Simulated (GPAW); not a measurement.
### Work function of 2H-VSSe monolayer at several levels

The cell holds 3 atoms: 1 Se, 1 V and 1 S. Cell: a = 3.265 Å, b = 3.265 Å, c = 21.088 Å, α = 90.0°, β = 90.0°, γ = 120.0°. Vacuum lies along c.

```yaml
method: GPAW, PAW setups; slab in vacuum (and 2 further levels or steps)
program: GPAW 26.7.0
settings_of_one_run: mode pw, cutoff 400 eV, PBE, k mesh (12, 12), fermi-dirac smearing, smearing width 0.05 eV, nbands 160, dipole on, probe 6.8 Å, vac 9 Å, collinear spin, starting moments 0 1 0 μB
cost: 10 runs, 24 min in all on 1 thread of Intel Xeon at 2.60GHz (Ice Lake), shared host (the runs of this entry)
notes: The relaxation of atoms and cell ran in a fully periodic cell without the dipole layer, so the atoms of this polar layer felt a small spurious field. One magnetic start was tried; another order may lie lower. The layer’s cell and atoms come from the relaxation; spin-orbit coupling and temperature are left out.
work_function_upper_and_lower_face: 5.808 and 5.376 eV
dipole_along_the_normal: -0.0220 e Å
```

With plane waves and PBE the work function is 5.81 eV on the upper face and 5.38 eV on the lower. The two faces differ by 0.43 eV, the step that the slab's dipole makes (e p/(ε0 A) gives 0.43 eV), so the dipole layer is needed.

[Logs are printed without paths, hosts, clocks, repeated set-up lines and the standing remarks that a program may print on its own settings, such as how far it seeks lower states.]

[Hosts, paths, dates, database ids (printed as entryN), source tags and the programs' standing remarks are cut or masked in the printed files.]
